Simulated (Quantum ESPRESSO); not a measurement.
# The (110) face of zinc-blende AlP (14-atom slab): surface electronic structure, part 4 of 5

Wanted: the bands by layer, the work function or ionisation potential, and valence spectra of the (110) face of zinc-blende AlP (14-atom slab).

Quantum ESPRESSO 7.5; DFT, PBEsol, plane waves, ultrasoft GBRV pseudopotentials, scalar-relativistic.

So far, gap on the k-mesh (eV): step 2 (relaxing the atoms) 0.935; step 3 (self-consistent run) 0.936.

### Step 5. Projected DOS and spectra (continued)

Shapes are the site's partial DOS without matrix elements, which overweights lines from ligand s bands. Emission peaks, by row:

| line | energy (eV) | height (%) |
| --- | --- | --- |
| P K-beta | -4.762 | 48.12 |
| P K-beta | -1.162 | 100 |
| P K-beta, E along x | -4.712 | 54.03 |
| P K-beta, E along x | -1.362 | 97.65 |
| P K-beta, E along y | -4.862 | 49.75 |
| P K-beta, E along y | -1.012 | 100 |
| P K-beta, E along z | -4.712 | 41.28 |
| P K-beta, E along z | -1.112 | 105.6 |
| P L2,3 | -9.412 | 100 |
| P L2,3 | -4.512 | 9.595 |
| P L2,3 | -3.662 | 7.622 |
| P L2,3 | -2.962 | 7.898 |
| P L2,3 | -0.4117 | 6.804 |
| Al K-beta | -9.462 | 59.32 |
| Al K-beta | -4.812 | 31.18 |
| Al K-beta | -1.862 | 100 |
| Al K-beta, E along x | -9.412 | 63.01 |
| Al K-beta, E along x | -4.862 | 30.42 |
| Al K-beta, E along x | -1.512 | 98.22 |
| Al K-beta, E along y | -9.462 | 59.78 |
| Al K-beta, E along y | -4.662 | 29.27 |
| Al K-beta, E along y | -1.912 | 103 |
| Al K-beta, E along z | -9.462 | 55.23 |
| Al K-beta, E along z | -4.812 | 34.24 |
| Al K-beta, E along z | -1.862 | 100 |
| Al K-beta, E along z | -1.362 | 98.49 |
| Al L2,3 | -9.812 | 27.71 |
| Al L2,3 | -4.862 | 100 |
| Al L2,3 | -2.962 | 24.41 |

Recipe: projected DOS times atomic cross section and asymmetry factor (linear light, 0° from the polarisation), occupied states only, a Lorentzian width of 0.1 eV growing by 0.05 eV per eV of binding energy, and a resolution of 0.35 eV. Each atom is damped by exp[−depth/(λ cos θ)], θ = 30° from the normal, λ from the universal curve. Curves are cut 10 eV under the photon energy, above any shell that the free atom's threshold puts out of reach, or at the lower edge of the window: 11.2 eV at 21.2 eV, 11.8 eV at 150 eV, 11.8 eV at 1486.7 eV and 11.8 eV at 5950 eV. Matrix elements of the solid and inelastic losses aren't modelled, nor non-dipole terms, which matter above 3 keV.

How the area divides among the shells (%):

| shell | 21.2 eV | 150 eV | 1486.7 eV | 5950 eV |
| --- | --- | --- | --- | --- |
| P 3s | 6.1 | 24.4 | 56.7 | 73.9 |
| P 3p | 84.2 | 59.2 | 24.2 | 6.3 |
| Al 3s | 7.8 | 7.8 | 16.6 | 19.2 |
| Al 3p | 1.8 | 8.7 | 2.4 | 0.5 |

### Step 6. Bands by layer

The bands are solved at chosen points on the fixed potential, and their plane-wave coefficients give each state's share by layer.

bands.in reads:

```
&control
  calculation = 'bands'
  prefix = 'pes'
  outdir = './tmp'
  pseudo_dir = './pp'
  verbosity = 'high'
/
&system
  ibrav = 0
  nat = 14
  ntyp = 2
  ecutwfc = 40.0
  ecutrho = 200.0
  occupations = 'smearing'
  nbnd = 46
  smearing = 'fd'
  degauss = 0.00147
/
&electrons
  conv_thr = 8.4e-08
  mixing_beta = 0.3
  electron_maxstep = 120
  mixing_mode = 'local-TF'
  diago_full_acc = .true.
/
ATOMIC_SPECIES
P 30.9738 p_pbesol_v1.5.uspp.F.UPF
Al 26.9815 al_pbesol_v1.uspp.F.UPF
CELL_PARAMETERS angstrom
 3.862924300 0.000000000 0.000000000
 0.000000000 5.463001620 0.000000000
 0.000000000 0.000000000 25.888773980
ATOMIC_POSITIONS crystal
P 0.500000000 0.274556020 0.730837210
Al 0.000000000 0.070437550 0.706269990
Al 0.500000000 0.491379380 0.651934650
P 1.000000000 0.742719550 0.648659880
Al 0.000000000 0.000000000 0.574606170
P 0.500000000 0.250000000 0.574606170
Al 0.500000000 0.500000000 0.500000000
P 1.000000000 0.750000000 0.500000000
Al 0.000000000 0.000000000 0.425393830
P 0.500000000 0.250000000 0.425393830
Al 0.500000000 0.491379380 0.348065350
P 1.000000000 0.742719550 0.351340120
Al 0.000000000 0.070437550 0.293730010
P 0.500000000 0.274556020 0.269162790
K_POINTS crystal
36
 0.50000000 0.00000000 0.00000000 1
 0.45000000 0.00000000 0.00000000 1
 0.40000000 0.00000000 0.00000000 1
 0.35000000 0.00000000 0.00000000 1
 0.30000000 0.00000000 0.00000000 1
 0.25000000 0.00000000 0.00000000 1
 ! [... 28 more points ...]
 0.50000000 0.12500000 0.00000000 1
 0.50000000 0.06250000 0.00000000 1
```

Run with:

```console
$ OMP_NUM_THREADS=1 mpirun -n 4 pw.x -nk 4 -in bands.in > bands.out
```

The log of the run:

```text
[banner, memory and clock lines left out]
Program PWSCF v.7.5 starts

          URL

     Atomic positions and unit cell read from directory:
     ./tmp/pes.save/

     Message from routine setup:
     using ibrav=0 with symmetry is DISCOURAGED, use correct ibrav instead

     G-vector sticks info

     bravais-lattice index     =            0
     lattice parameter (alat)  =       7.2999  a.u.
     unit-cell volume          =    3686.8512 (a.u.)^3
     number of atoms/cell      =           14
     number of atomic types    =            2
     number of electrons       =        56.00
     number of Kohn-Sham states=           46
     kinetic-energy cutoff     =      40.0000  Ry
     charge density cutoff     =     200.0000  Ry
     Exchange-correlation= SLA  PW   PSX  PSC
                           (   1   4  10   8   0   0   0)

     celldm(1)=   7.299869  celldm(2)=   0.000000  celldm(3)=   0.000000
     celldm(4)=   0.000000  celldm(5)=   0.000000  celldm(6)=   0.000000

     crystal axes: (cart. coord. in units of alat)
               a(1) = (   1.000000   0.000000   0.000000 )
               a(2) = (   0.000000   1.414214   0.000000 )
               a(3) = (   0.000000   0.000000   6.701859 )

     reciprocal axes: (cart. coord. in units 2 pi/alat)
               b(1) = (  1.000000  0.000000  0.000000 )
               b(2) = (  0.000000  0.707107  0.000000 )
               b(3) = (  0.000000  0.000000  0.149212 )

     PseudoPot. # 1 for P  read from file:
     ./pp/p_pbesol_v1.5.uspp.F.UPF
     Pseudo is Ultrasoft + core correction, Zval =  5.0
     Generated by new atomic code, or converted to UPF format
     Using radial grid of  903 points,  6 beta functions with:
                l(1) =   0
                l(2) =   0
                l(3) =   1
                l(4) =   1
                l(5) =   2
                l(6) =   2
     Q(r) pseudized with  8 coefficients,  rinner =    1.300   1.300   1.300
                                                       1.300   1.300

     PseudoPot. # 2 for Al read from file:
     ./pp/al_pbesol_v1.uspp.F.UPF
     Pseudo is Ultrasoft + core correction, Zval =  3.0
     Generated by new atomic code, or converted to UPF format
     Using radial grid of  893 points,  3 beta functions with:
                l(1) =   0
                l(2) =   1
                l(3) =   2
     Q(r) pseudized with  8 coefficients,  rinner =    0.900   0.900   0.900
                                                       0.900   0.900

     atomic species   valence    mass     pseudopotential
     P                 5.00    30.97380     P ( 1.00)
     Al                3.00    26.98150     Al( 1.00)

      4 Sym. Ops. (no inversion) found

                                    s                        frac. trans.

      isym =  1     identity

 cryst.   s( 1) = (     1          0          0      )
                  (     0          1          0      )
                  (     0          0          1      )

 cart.    s( 1) = (  1.0000000  0.0000000  0.0000000 )
                  (  0.0000000  1.0000000  0.0000000 )
                  (  0.0000000  0.0000000  1.0000000 )

      isym =  2     180 deg rotation - cart. axis [0,1,0]

 cryst.   s( 2) = (    -1          0          0      )
                  (     0          1          0      )
                  (     0          0         -1      )

 cart.    s( 2) = ( -1.0000000  0.0000000  0.0000000 )
                  (  0.0000000  1.0000000  0.0000000 )
                  (  0.0000000  0.0000000 -1.0000000 )

      isym =  3     inv. 180 deg rotation - cart. axis [0,0,1]

 cryst.   s( 3) = (     1          0          0      )
                  (     0          1          0      )
                  (     0          0         -1      )

 cart.    s( 3) = (  1.0000000  0.0000000  0.0000000 )
                  (  0.0000000  1.0000000  0.0000000 )
                  (  0.0000000  0.0000000 -1.0000000 )

      isym =  4     inv. 180 deg rotation - cart. axis [1,0,0]

 cryst.   s( 4) = (    -1          0          0      )
                  (     0          1          0      )
                  (     0          0          1      )

 cart.    s( 4) = ( -1.0000000  0.0000000  0.0000000 )
                  (  0.0000000  1.0000000  0.0000000 )
                  (  0.0000000  0.0000000  1.0000000 )

   Cartesian axes

     site n.     atom                  positions (alat units)
         1        P      tau(   1) = (   0.5000000   0.3882810   4.8979679  )
         2        Al     tau(   2) = (   0.0000000   0.0996138   4.7333219  )
         3        Al     tau(   3) = (   0.5000000   0.6949156   4.3691741  )
         4        P      tau(   4) = (   1.0000000   1.0503644   4.3472271  )
         5        Al     tau(   5) = (   0.0000000   0.0000000   3.8509295  )
         6        P      tau(   6) = (   0.5000000   0.3535535   3.8509295  )
         7        Al     tau(   7) = (   0.5000000   0.7071070   3.3509295  )
         8        P      tau(   8) = (   1.0000000   1.0606605   3.3509295  )
         9        Al     tau(   9) = (   0.0000000   0.0000000   2.8509295  )
        10        P      tau(  10) = (   0.5000000   0.3535535   2.8509295  )
        11        Al     tau(  11) = (   0.5000000   0.6949156   2.3326849  )
        12        P      tau(  12) = (   1.0000000   1.0503644   2.3546319  )
        13        Al     tau(  13) = (   0.0000000   0.0996138   1.9685371  )
        14        P      tau(  14) = (   0.5000000   0.3882810   1.8038911  )

   Crystallographic axes

     site n.     atom                  positions (cryst. coord.)
         1        P      tau(   1) = (  0.5000000  0.2745560  0.7308372  )
         2        Al     tau(   2) = (  0.0000000  0.0704376  0.7062700  )
         3        Al     tau(   3) = (  0.5000000  0.4913794  0.6519346  )
         4        P      tau(   4) = (  1.0000000  0.7427196  0.6486599  )
         5        Al     tau(   5) = (  0.0000000  0.0000000  0.5746062  )
         6        P      tau(   6) = (  0.5000000  0.2500000  0.5746062  )
         7        Al     tau(   7) = (  0.5000000  0.5000000  0.5000000  )
         8        P      tau(   8) = (  1.0000000  0.7500000  0.5000000  )
         9        Al     tau(   9) = (  0.0000000  0.0000000  0.4253938  )
        10        P      tau(  10) = (  0.5000000  0.2500000  0.4253938  )
        11        Al     tau(  11) = (  0.5000000  0.4913794  0.3480653  )
        12        P      tau(  12) = (  1.0000000  0.7427196  0.3513401  )
        13        Al     tau(  13) = (  0.0000000  0.0704376  0.2937300  )
        14        P      tau(  14) = (  0.5000000  0.2745560  0.2691628  )

     number of k points=    36  Fermi-Dirac smearing, width (Ry)=  0.0015
[...]
k(   15) = (   0.0000000   0.1767766   0.0000000), wk =   0.0555556
        k(   16) = (   0.0000000   0.2209708   0.0000000), wk =   0.0555556
[...]
cryst. coord.
[...]
k(   29) = (   0.5000000   0.5000000   0.0000000), wk =   0.0555556
        k(   30) = (   0.5000000   0.4375000   0.0000000), wk =   0.0555556
        k(   31) = (   0.5000000   0.3750000   0.0000000), wk =   0.0555556
        k(   32) = (   0.5000000   0.3125000   0.0000000), wk =   0.0555556
        k(   33) = (   0.5000000   0.2500000   0.0000000), wk =   0.0555556
        k(   34) = (   0.5000000   0.1875000   0.0000000), wk =   0.0555556
        k(   35) = (   0.5000000   0.1250000   0.0000000), wk =   0.0555556
        k(   36) = (   0.5000000   0.0625000   0.0000000), wk =   0.0555556

     Dense  grid:   176311 G-vectors     FFT dimensions: (  36,  48, 225)

     Smooth grid:   126009 G-vectors     FFT dimensions: (  30,  45, 200)

     Dynamical RAM for                 wfc:      11.06 MB

     Dynamical RAM for     wfc (w. buffer):      11.06 MB

     Dynamical RAM for           str. fact:       5.38 MB

     Dynamical RAM for           local pot:       0.00 MB

     Dynamical RAM for          nlocal pot:      45.42 MB

     Dynamical RAM for                qrad:       2.27 MB

     Dynamical RAM for          rho,v,vnew:      16.97 MB

     Dynamical RAM for           G-vectors:      11.05 MB

     Dynamical RAM for          h,s,v(r/c):       0.39 MB

     Dynamical RAM for          <psi|beta>:       0.13 MB

     Dynamical RAM for                 psi:      22.11 MB

     Dynamical RAM for                hpsi:      22.11 MB

     Dynamical RAM for                spsi:      22.11 MB

     Dynamical RAM for      wfcinit/wfcrot:      22.16 MB

     Dynamical RAM for           addusdens:     131.82 MB

     The potential is recalculated from file :
     ./tmp/pes.save/charge-density

     negative rho (up, down):  4.079E-04 0.000E+00
     Starting wfcs are   56 randomized atomic wfcs

     Band Structure Calculation
     Davidson diagonalization with overlap

     Computing kpt #:     1  of     9 on this pool

     Computing kpt #:     2  of     9 on this pool

     Computing kpt #:     3  of     9 on this pool

     Computing kpt #:     4  of     9 on this pool
     c_bands:  1 eigenvalues not converged

     Computing kpt #:     5  of     9 on this pool

     Computing kpt #:     6  of     9 on this pool

     Computing kpt #:     7  of     9 on this pool

     Computing kpt #:     8  of     9 on this pool

     Computing kpt #:     9  of     9 on this pool
     c_bands:  1 eigenvalues not converged

     ethr =  1.50E-10,  avg # of iterations =103.2

     End of band structure calculation

          k = 0.5000 0.0000 0.0000 ( 15750 PWs)   bands (ev):

   -10.0582  -9.9312  -9.8575  -9.5960  -9.4864  -9.0527  -8.9846  -5.2435
    -5.1788  -4.8359  -4.6874  -4.6765  -4.6195  -4.4838  -3.1973  -3.1217
    -2.8123  -2.5673  -2.4389  -2.2737  -2.2025  -1.9528  -1.8717  -1.5519
    -1.4123  -1.2651  -0.7773  -0.5337   0.7898   1.2571   1.9016   2.3382
     2.5583   2.6425   3.1326   3.1375   3.5030   3.7940   4.1376   4.6457
     4.6589   5.0797   5.1000   5.4836   5.7706   6.0975

          k = 0.4500 0.0000 0.0000 ( 15764 PWs)   bands (ev):

   -10.2371  -9.9729  -9.7767  -9.5325  -9.5111  -9.0402  -9.0063  -5.2077
    -5.1807  -4.8358  -4.7942  -4.7385  -4.4335  -4.2385  -3.3197  -3.1880
    -2.7876  -2.4674  -2.3954  -2.3092  -2.2534  -1.9447  -1.8663  -1.5358
    -1.4453  -1.2383  -0.7849  -0.5344   0.8672   1.2951   1.9752   2.4084
     2.5298   2.6541   3.1679   3.2520   3.4223   3.8572   4.1040   4.6237
     4.6639   5.0564   5.1958   5.5789   5.6942   6.0391

          k = 0.4000 0.0000 0.0000 ( 15792 PWs)   bands (ev):

   -10.4707 -10.1728  -9.7157  -9.5407  -9.4091  -9.0585  -9.0283  -5.1476
    -5.1393  -4.9383  -4.8493  -4.5163  -4.1163  -3.8725  -3.5053  -3.3192
    -2.8389  -2.4603  -2.3840  -2.2576  -2.1846  -1.9401  -1.8773  -1.5015
    -1.4988  -1.1952  -0.7965  -0.5285   1.0785   1.4132   2.1786   2.5338
     2.6068   2.6638   3.3192   3.3215   3.4347   3.8966   4.0652   4.5492
     4.8107   4.9870   5.3960   5.5950   5.7184   6.1538

          k = 0.3500 0.0000 0.0000 ( 15750 PWs)   bands (ev):

   -10.6986 -10.3817  -9.8583  -9.4174  -9.3852  -9.1019  -9.0442  -5.0959
[...]
4.9705   5.0792   5.3160   5.7839   5.8396   6.2408

          k = 0.3000 0.0000 0.0000 ( 15757 PWs)   bands (ev):

[...]
5.0867   5.1554   5.3646   5.8317   5.8926   5.9587

          k = 0.2500 0.0000 0.0000 ( 15789 PWs)   bands (ev):

[...]
5.0032   5.0899   5.3522   5.5083   5.5251   5.8174

          k = 0.2000 0.0000 0.0000 ( 15783 PWs)   bands (ev):

[...]
4.8275   5.0561   5.1115   5.3967   5.4247   5.6389

          k = 0.1500 0.0000 0.0000 ( 15779 PWs)   bands (ev):

[...]
4.7137   4.8182   4.9596   5.2413   5.3798   5.4160

          k = 0.1000 0.0000 0.0000 ( 15793 PWs)   bands (ev):

[...]
4.7126   4.8108   4.9598   5.0658   5.1934   5.3264

          k = 0.0500 0.0000 0.0000 ( 15769 PWs)   bands (ev):

[...]
4.6466   4.7670   4.8896   5.0632   5.1825   5.3835

          k = 0.0000 0.0000 0.0000 ( 15745 PWs)   bands (ev):

[...]
4.6291   4.8537   4.8576   5.0691   5.1756   5.3654

          k = 0.0000 0.0442 0.0000 ( 15807 PWs)   bands (ev):

[...]
4.6165   4.8508   4.8568   5.0548   5.2024   5.3505

          k = 0.0000 0.0884 0.0000 ( 15787 PWs)   bands (ev):

[...]
4.7908   4.8135   4.8459   4.9933   5.2621   5.2723

          k = 0.0000 0.1326 0.0000 ( 15803 PWs)   bands (ev):

[...]
4.8266   4.8471   4.8874   4.9794   5.1393   5.1614

          k = 0.0000 0.1768 0.0000 ( 15767 PWs)   bands (ev):

[...]
4.7980   4.8323   4.8606   4.9466   5.0862   5.2918

          k = 0.0000 0.2210 0.0000 ( 15777 PWs)   bands (ev):

[...]
4.6673   4.7243   4.8221   4.8883   5.2906   5.3371

[...]
k = 0.5000 0.3536 0.0000 ( 15724 PWs)   bands (ev):

[...]
4.8060   4.8859   5.0038   5.2227   5.9928   6.0021

          k = 0.5000 0.3094 0.0000 ( 15748 PWs)   bands (ev):

[...]
4.7861   4.9837   5.1062   5.1716   5.7193   6.0430

          k = 0.5000 0.2652 0.0000 ( 15732 PWs)   bands (ev):

[...]
4.8931   4.9631   5.1703   5.3269   5.6662   6.0788

          k = 0.5000 0.2210 0.0000 ( 15718 PWs)   bands (ev):

[...]
4.9428   5.1748   5.2785   5.3494   6.0402   6.1127

          k = 0.5000 0.1768 0.0000 ( 15722 PWs)   bands (ev):

[...]
5.0363   5.0674   5.2741   5.5902   5.9765   6.4453

          k = 0.5000 0.1326 0.0000 ( 15706 PWs)   bands (ev):

[...]
4.9104   5.1900   5.1955   5.6281   5.8844   6.4098

          k = 0.5000 0.0884 0.0000 ( 15744 PWs)   bands (ev):

[...]
-2.6267  -2.6095  -2.5645  -2.3524  -2.3408  -1.9041  -1.8443  -1.4773
    -1.3621  -1.2701  -0.7378  -0.5202   0.9986   1.3086   2.1138   2.5304
     2.5951   2.6010   3.3755   3.4348   3.4402   3.7124   4.1074   4.4612
     4.8998   4.9704   5.2204   5.5775   5.8149   6.2765

          k = 0.5000 0.0442 0.0000 ( 15758 PWs)   bands (ev):

   -10.0534  -9.9270  -9.8529  -9.5927  -9.4834  -9.0506  -8.9830  -5.2348
    -5.1730  -4.8450  -4.7387  -4.6990  -4.6958  -4.5483  -3.1066  -3.0812
    -2.7420  -2.5950  -2.4815  -2.2922  -2.2604  -1.9240  -1.8603  -1.5255
    -1.4053  -1.2670  -0.7659  -0.5307   0.8428   1.2666   1.9581   2.4109
     2.5549   2.5941   3.2230   3.2302   3.4737   3.7624   4.1312   4.5817
     4.7428   5.0148   5.1348   5.5157   5.7809   6.2494

     XML data file, pseudopotentials, collected wavefunctions

                                        0.00s GPU  (     970 calls)
```

Run time: 6.1 min. Hardware: 4 MPI ranks of Arm Neoverse V1, shared host.

A(k,E), total over k along the path and E. Zero: valence-band maximum.

Values in eV⁻¹, 12 rows by 16 columns, each cell a mean:
```
3.6 3.1 4.1 6.2 6.7 6.8 6.3 6.6 7.0 7.2 5.3 6.2 6.8 5.1 3.6 3.7
3.6 4.4 5.5 5.1 3.5 4.0 4.0 4.1 5.1 5.2 5.2 4.9 4.7 3.9 4.2 3.7
3.8 3.6 2.9 2.8 3.5 3.3 4.3 4.8 3.9 2.0 2.1 2.1 2.0 2.9 3.5 3.6
1.9 1.8 1.0 1.0 1.8 1.8 1.1 0.5 0.3 0.2 0.2 0.6 1.0 1.8 1.8 1.9
1.0 0.3 0.2 0.3 0.5 0.4 0.3 0.3 0.2 0.2 0.2 0.2 0.2 0.2 0.4 1.0
2.1 2.2 2.8 4.4 5.6 6.0 6.2 5.9 5.2 4.4 3.6 3.3 2.8 2.4 2.1 2.1
4.8 5.2 4.9 4.9 4.8 4.9 5.4 6.6 7.3 5.2 4.9 4.5 4.4 4.8 4.7 4.8
5.0 4.1 5.1 4.5 3.3 3.2 2.7 1.9 1.7 3.2 3.7 3.3 4.3 5.3 5.8 5.6
1.8 3.8 3.4 2.5 2.5 1.9 1.2 1.5 2.0 3.1 2.0 1.8 1.3 0.6 0.4 0.8
5.3 3.8 2.9 2.3 2.1 2.8 3.1 2.3 2.2 2.7 4.8 4.4 3.6 4.2 5.6 5.8
0.4 0.3 0.3 0.5 0.7 0.4 0.5 1.0 1.0 0.5 0.4 1.9 2.7 2.1 0.7 0.5
0.1 0.1 0.1 0.1 0.1 0.0 0.1 0.1 0.1 0.1 0.1 0.1 0.1 0.1 0.1 0.1
```
Columns: k along the path (Å⁻¹) from 0 to 2.78 (not evenly spaced); rows upwards: E (eV) from -7.27 to 5.39.

[end of part 4 of 5]

[Logs are printed without paths, hosts, clocks, repeated set-up lines and the standing remarks that a program may print on its own settings, such as how far it seeks lower states.]

[Hosts, paths, dates, database ids (printed as entryN), source tags and the programs' standing remarks are cut or masked in the printed files.]

[Maps of the electrostatic potential energy from the unnamed code leave out the sawtooth potential of an applied field or a dipole correction, so their vacuum need not be flat; work functions include it.]
